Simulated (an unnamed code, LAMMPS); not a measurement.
# A ladder of settings on amorphous Si (100 atoms), part 3 of 3

Aim: see how far forces, energy and pressure of amorphous Si (100 atoms) move when the settings change, and what each change costs. A setting counts as converged where the r.m.s. difference of forces stays under 1 % of the r.m.s. force.

unnamed code; Kohn-Sham DFT, PBE, PAW (set soft_2), plane waves.

The cell: 100 Si. The quench rate of 500 K/ps is many orders above laboratory rates. The network of bonds at the start is that of the classical potential that made the cell. Sampling is at Γ alone, for a cell whose shortest periodic width is 13 Å.

So far. Step 8 (Support functions medium): Forces differ from the reference by 0.37 meV/Å r.m.s., 0.052 % of their size, well within a tolerance of 1 %; the energy by -0.25 meV/atom. It took 66 s and 11 cycles; the reference's time can't be set against it, since the two runs asked for unlike analyses. Step 9 (Cutoff 600 eV): Forces differ from the reference by 0.063 meV/Å r.m.s., 0.009 % of their size, well within a tolerance of 1 %; the energy by -0.21 meV/atom.

## Step 11: The reference in detail

With the settings judged, the reference run is read for its physics.

Neighbours are counted within 2.77 Å (Si-Si).

Length of the force by element and coordination:

| element | coordination | atoms | mean length of the force (eV/Å) | spread | least | most |
| --- | --- | --- | --- | --- | --- | --- |
| Si | all | 100 | 1.12 | 0.466 | 0.284 | 2.71 |
| Si | 4 | 80 | 1.14 | 0.474 | 0.284 | 2.71 |
| Si | 5 | 20 | 1.05 | 0.424 | 0.444 | 2.13 |

Intrinsic-atomic-orbital charges by element and coordination:

| element | coordination | atoms | mean charge (e) | spread | least | most |
| --- | --- | --- | --- | --- | --- | --- |
| Si | all | 100 | 0 | 0.0351 | -0.139 | 0.102 |
| Si | 4 | 80 | 0.003 | 0.03 | -0.0717 | 0.0879 |
| Si | 5 | 20 | -0.0122 | 0.0486 | -0.139 | 0.102 |

States in the cell by windows of 1 eV, zero at the Fermi level; the larger projections on atomic orbitals stand beside the total:

| from (eV) | to (eV) | total | Si p | Si s |
| --- | --- | --- | --- | --- |
| -14 | -13 | 0.0 | 0.0 | 0.0 |
| -13 | -12 | 2.5 | 0.3 | 2.2 |
| -12 | -11 | 15.2 | 4.1 | 11.1 |
| -11 | -10 | 27.0 | 8.7 | 18.1 |
| -10 | -9 | 19.7 | 6.9 | 12.7 |
| -9 | -8 | 38.0 | 14.7 | 23.1 |
| -8 | -7 | 23.7 | 10.8 | 12.8 |
| -7 | -6 | 24.4 | 13.2 | 11.0 |
| -6 | -5 | 29.6 | 18.0 | 11.4 |
| -5 | -4 | 33.7 | 26.3 | 7.1 |
| -4 | -3 | 50.2 | 44.1 | 5.6 |
| -3 | -2 | 55.0 | 49.4 | 4.7 |
| -2 | -1 | 45.4 | 40.5 | 4.0 |
| -1 | 0 | 35.5 | 29.6 | 4.6 |
| 0 | 1 | 34.0 | 23.9 | 7.5 |
| 1 | 2 | 48.0 | 32.6 | 9.6 |
| 2 | 3 | 50.1 | 32.6 | 8.6 |

The levels nearest the highest filled one (over half full), pooled over k-points and spins:

| level less the highest filled one (eV) | occupation |
| --- | --- |
| -0.233 | 2 |
| -0.213 | 2 |
| -0.159 | 2 |
| -0.151 | 2 |
| -0.0703 | 2.00 |
| 0 | 1.73 |
| 0.0782 | 0.269 |
| 0.186 | 0 |
| 0.248 | 0 |
| 0.305 | 0 |
| 0.360 | 0 |
| 0.396 | 0 |

ELF in the ac plane at fractional y = 0.373, with atoms of Si within 0.2 Å of it. It is the smooth field of the valence electrons, not physical close to the nuclei.

Values, 13 rows by 16 columns, each cell a mean:
```
0.09 0.16 0.45 0.52 0.41 0.77 0.64 0.54 0.62 0.32 0.32 0.33 0.71 0.86 0.48 0.07
0.09 0.06 0.14 0.52 0.61 0.35 0.21 0.60 0.61 0.24 0.11 0.47 0.50 0.51 0.63 0.27
0.68 0.51 0.29 0.12 0.12 0.07 0.33 0.76 0.72 0.25 0.09 0.37 0.63 0.56 0.63 0.61
0.76 0.52 0.73 0.29 0.06 0.19 0.51 0.40 0.64 0.58 0.38 0.44 0.51 0.35 0.19 0.56
0.51 0.70 0.59 0.21 0.13 0.30 0.72 0.60 0.78 0.69 0.32 0.61 0.44 0.16 0.05 0.17
0.49 0.64 0.34 0.09 0.32 0.65 0.55 0.29 0.26 0.61 0.70 0.44 0.10 0.14 0.19 0.13
0.27 0.69 0.69 0.53 0.61 0.73 0.65 0.21 0.25 0.57 0.70 0.54 0.13 0.52 0.78 0.38
0.19 0.57 0.38 0.68 0.76 0.54 0.59 0.53 0.71 0.70 0.70 0.80 0.27 0.34 0.72 0.42
0.13 0.56 0.73 0.68 0.33 0.33 0.66 0.79 0.57 0.31 0.33 0.59 0.56 0.26 0.14 0.08
0.02 0.23 0.63 0.63 0.61 0.68 0.74 0.74 0.25 0.10 0.19 0.62 0.78 0.73 0.21 0.01
0.15 0.54 0.80 0.67 0.43 0.47 0.48 0.31 0.13 0.38 0.53 0.63 0.61 0.70 0.25 0.02
0.46 0.58 0.51 0.63 0.21 0.13 0.38 0.45 0.39 0.53 0.45 0.69 0.62 0.64 0.47 0.08
0.41 0.55 0.65 0.89 0.64 0.72 0.77 0.47 0.62 0.70 0.69 0.83 0.48 0.41 0.53 0.13
```
Columns run along a (12.7 Å), rows up along c (12.7 Å). Atoms in or near the plane, at fractional coordinates: Si at (0.64, 0.63), Si at (0.15, 0.41), Si at (0.81, 0.86), Si at (0.82, 0.04), Si at (0.46, 0.00), Si at (0.26, 0.96), Si at (0.64, 0.08), Si at (0.46, 0.70).

Valence density in the ac plane at fractional y = 0.373, with atoms of Si within 0.2 Å of it. It is the smooth field of the valence electrons, not physical close to the nuclei.

Values in e/Å³, 13 rows by 16 columns, each cell a mean:
```
0.04 0.07 0.18 0.31 0.20 0.35 0.31 0.32 0.30 0.12 0.10 0.13 0.36 0.47 0.17 0.04
0.05 0.04 0.06 0.19 0.23 0.12 0.10 0.24 0.23 0.09 0.05 0.16 0.29 0.28 0.23 0.08
0.26 0.20 0.10 0.06 0.04 0.04 0.13 0.35 0.30 0.10 0.06 0.15 0.34 0.33 0.26 0.23
0.45 0.34 0.27 0.08 0.04 0.08 0.27 0.23 0.38 0.25 0.20 0.20 0.22 0.16 0.11 0.23
0.25 0.35 0.21 0.08 0.06 0.13 0.33 0.32 0.37 0.39 0.21 0.33 0.15 0.07 0.05 0.10
0.18 0.25 0.13 0.06 0.13 0.27 0.22 0.11 0.10 0.27 0.38 0.20 0.06 0.06 0.09 0.09
0.15 0.31 0.32 0.24 0.31 0.42 0.26 0.08 0.08 0.23 0.37 0.22 0.08 0.18 0.34 0.19
0.11 0.31 0.20 0.40 0.35 0.29 0.26 0.23 0.24 0.28 0.37 0.35 0.15 0.16 0.26 0.15
0.04 0.18 0.35 0.32 0.16 0.17 0.33 0.40 0.24 0.13 0.15 0.25 0.24 0.11 0.05 0.03
0.01 0.06 0.20 0.25 0.19 0.24 0.36 0.31 0.12 0.07 0.10 0.29 0.40 0.22 0.04 0.01
0.03 0.13 0.27 0.22 0.12 0.11 0.15 0.12 0.09 0.16 0.24 0.33 0.35 0.25 0.05 0.01
0.13 0.29 0.28 0.25 0.07 0.05 0.11 0.18 0.20 0.33 0.25 0.41 0.38 0.32 0.14 0.05
0.14 0.29 0.38 0.48 0.28 0.24 0.33 0.23 0.36 0.35 0.30 0.41 0.34 0.20 0.22 0.07
```
Columns run along a (12.7 Å), rows up along c (12.7 Å). Atoms in or near the plane, at fractional coordinates: Si at (0.64, 0.63), Si at (0.15, 0.41), Si at (0.81, 0.86), Si at (0.82, 0.04), Si at (0.46, 0.00), Si at (0.26, 0.96), Si at (0.64, 0.08), Si at (0.46, 0.70).

Intrinsic-atomic-orbital charges run from -0.14 to +0.10 e. Within 0.4 eV of the Fermi level the largest share is Si p (82 % of the projected weight).

## Step 12: Structure statistics

Bonds and neighbours are counted at the geometry of the runs.

Density 2.26 g/cm³, 20.62 Å³ an atom.

Pair distribution function in bins of 0.2 Å:

| r (Å) | total |
| --- | --- |
| 2.10 | 0.03 |
| 2.30 | 2.25 |
| 2.50 | 3.46 |
| 2.70 | 0.12 |
| 2.90 | 0.08 |
| 3.10 | 0.38 |
| 3.30 | 0.67 |
| 3.50 | 0.95 |
| 3.70 | 1.60 |
| 3.90 | 1.62 |
| 4.10 | 1.16 |
| 4.30 | 1.14 |
| 4.50 | 0.82 |
| 4.70 | 0.87 |
| 4.90 | 0.83 |
| 5.10 | 0.70 |
| 5.30 | 0.94 |
| 5.50 | 1.17 |
| 5.70 | 1.17 |
| 5.90 | 1.12 |
| 6.10 | 1.00 |
| 6.30 | 0.96 |

Bonds by pair of elements; cutoffs follow the first minimum of g(r), held within bounds set by covalent radii, and pairs that aren't listed don't count as bonded:

| pair A-B | cutoff (Å) | bonds | mean length (Å) | spread (Å) | shortest (Å) | B about A | A about B |
| --- | --- | --- | --- | --- | --- | --- | --- |
| Si-Si | 2.77 | 210 | 2.43 | 0.084 | 2.19 | 4.2 | 4.2 |

How many atoms have how many bonded neighbours:

| element | mean | 4 | 5 |
| --- | --- | --- | --- |
| Si | 4.2 | 80 | 20 |

Bond angles (no mean is given where the spread exceeds 20°):

| angle | count | mean (°) | spread (°) |
| --- | --- | --- | --- |
| Si-Si-Si | 680 | 107 | 19.9 |

Bond length by coordination (bonds to H left out):

| element | coordination | atoms | mean bond length (Å) |
| --- | --- | --- | --- |
| Si | 4 | 80 | 2.42 |
| Si | 5 | 20 | 2.46 |

Rings of the network by King's shortest-path rule, up to 12 atoms, one path for each pair of neighbours; H, halogens, alkali and alkaline-earth atoms are left out, and the last column divides by all other atoms, bonded or not:

| ring size (atoms) | rings | per network atom |
| --- | --- | --- |
| 3 | 7 | 0.07 |
| 4 | 14 | 0.14 |
| 5 | 63 | 0.63 |
| 6 | 85 | 0.85 |
| 7 | 51 | 0.51 |
| 8 | 9 | 0.09 |

The first maximum of g(r) stands at about 2.4 Å. By these cutoffs 80 % of Si atoms have 4 bonded neighbours. Bonds at Si atoms with 4 neighbours average 2.42 Å, against 2.46 Å at those with 5. Rings of 6 atoms are the most common (37 % of those counted); sizes run from 3 to 8.

Local excerpt of 15 atoms (numbers count through the whole input) about Si67, which has 5 bonded neighbours where the commonest count for Si is 4; x, y, z are measured from there.

| atom | x | y | z | distance (Å) | bonds | intrinsic-atomic-orbital charge (e) | Fx | Fy | Fz (eV/Å) |
| --- | --- | --- | --- | --- | --- | --- | --- | --- | --- |
| Si67 | 0.00 | 0.00 | 0.00 | 0.00 | 5 | -0.01 | -0.39 | 0.81 | -0.06 |
| Si79 | 1.42 | -1.16 | 1.44 | 2.33 | 4 | 0.03 | -0.04 | -0.34 | 0.95 |
| Si71 | -1.41 | 0.36 | -1.85 | 2.36 | 4 | 0.03 | 0.52 | 0.27 | -0.54 |
| Si76 | -1.64 | -0.69 | 1.59 | 2.39 | 4 | 0.02 | -0.52 | -0.77 | 0.77 |
| Si59 | 0.25 | 2.24 | 0.85 | 2.41 | 5 | -0.02 | -0.32 | -0.35 | 0.68 |
| Si36 | 2.04 | 0.01 | -1.30 | 2.43 | 4 | -0.02 | 0.86 | 0.15 | -1.10 |
| Si56 | 0.78 | 2.86 | -1.37 | 3.27 | 4 | 0.02 | 0.49 | -0.45 | -1.46 |
| Si23 | -1.26 | -3.07 | 0.81 | 3.42 | 4 | 0.02 | 0.12 | 1.14 | 0.31 |
| Si92 | -0.07 | -0.80 | 3.40 | 3.50 | 5 | -0.06 | 0.90 | -0.53 | -0.18 |
| Si61 | -2.95 | 1.80 | -0.72 | 3.53 | 4 | -0.03 | -0.03 | -0.61 | -0.30 |
| Si63 | 2.54 | 2.19 | 1.20 | 3.56 | 4 | 0.02 | 1.18 | -0.28 | 0.36 |
| Si97 | 0.04 | 1.58 | -3.42 | 3.76 | 4 | -0.01 | -0.02 | -0.23 | 0.44 |
| Si45 | -2.09 | -2.83 | -1.38 | 3.78 | 4 | -0.04 | 0.10 | -0.77 | -1.03 |
| Si38 | 3.55 | -0.07 | 1.36 | 3.80 | 5 | 0.01 | 0.13 | -1.23 | 0.50 |
| Si44 | 1.18 | -3.57 | 0.98 | 3.89 | 5 | -0.04 | -0.44 | 0.05 | 1.11 |

The column of bonds counts only the pairs Si-Si within 2.77 Å; other neighbours, such as metal atoms beside each other in a compound, aren't counted, and periodic images can show an atom twice.

## Step 13: Outcome

- free energy per atom: -635.4187 eV/atom
- pressure: -0.9888 GPa
- r.m.s. force component: 0.702 eV/Å
- wall time of the 7 DFT runs: 6.8 min

In words: Tightening the reference moves its forces by 0.009 % with a cutoff of 600 eV, within the tolerance. No finished run tests a denser k-mesh on its own, so convergence there is open, and in a cell without a clear gap sampling can be the largest error. Of the other numerical variants, support functions high (0.012 %) and support functions medium (0.052 %) stay within 1 % of the reference. Among the changes of functional, dispersion, potentials or spin set against this reference, functional r2SCAN (500 eV) moves the forces most, by 100 meV/Å r.m.s. (14 %). At 100 atoms the fastest of the runs at a preset level, support functions medium, takes roughly 2.8 times the time of plane waves (whose run also made extra analyses, so the like-for-like ratio is larger), in 11 SCF cycles against 9. Differences between support functions and plane waves include what basis error the plane-wave run still has.

Counting bands leaves a spacing of only 0.078 eV (at Γ alone), which the smearing bridges: 2 levels are partly filled by over 2 %, so a gap, if any, is small at this level. Counting bonds as in the table, 80 % of Si atoms have 4 bonded neighbours.

**Limits.** The force components of 0.70 eV/Å r.m.s. come partly from thermal motion and partly from the difference between the classical potential and DFT. The pressure of a single frame lacks the kinetic term.

Against the measurements quoted at the start:

| quantity | measured | this cell | difference | method of the measurement |
| --- | --- | --- | --- | --- |
| number of Si about Si | 3.9 | 4.2 | +7.7 % | X-ray diffraction |

The cell differs from the measured neighbour counts by up to 7.7 %. The network comes from the model that made the cell; DFT did not move the atoms, so distances and counts test that model. Our coordination numbers hang on a cutoff, and experiments count neighbours in their own ways.

Wall times in the study that this comes from, which may hold more runs than are used here (Si, 100 atoms), on shared hosts:

| program | run | level | k-mesh | cutoff | hardware | wall time |
| --- | --- | --- | --- | --- | --- | --- |
| unnamed code | SCF and DOS | PBE | 1×1×1 | 420 eV | 4 threads of Arm Neoverse V2 | 24 s |
| unnamed code | SCF and DOS | PBE, high-accuracy support functions | 1×1×1 | 420 eV | 4 threads of Arm Neoverse V2 | 3 min |
| unnamed code | SCF and DOS | r2SCAN | 1×1×1 | 500 eV | 4 threads of Arm Neoverse V2 | 62 s |
| unnamed code | SCF and DOS | RPBE | 1×1×1 | 420 eV | 4 threads of Arm Neoverse V2 | 21 s |
| unnamed code | SCF and DOS | revPBE | 1×1×1 | 420 eV | 4 threads of Arm Neoverse V2 | 22 s |
| unnamed code | SCF and DOS | PBE, medium-accuracy support functions | 1×1×1 | 420 eV | 4 threads of Arm Neoverse V2 | 66 s |
| unnamed code | SCF and DOS | PBE | 1×1×1 | 600 eV | 4 threads of Arm Neoverse V2 | 34 s |

[Logs are printed without paths, hosts, clocks, repeated set-up lines and the standing remarks that a program may print on its own settings, such as how far it seeks lower states.]

[Hosts, paths, dates, database ids (printed as entryN), source tags and the programs' standing remarks are cut or masked in the printed files.]
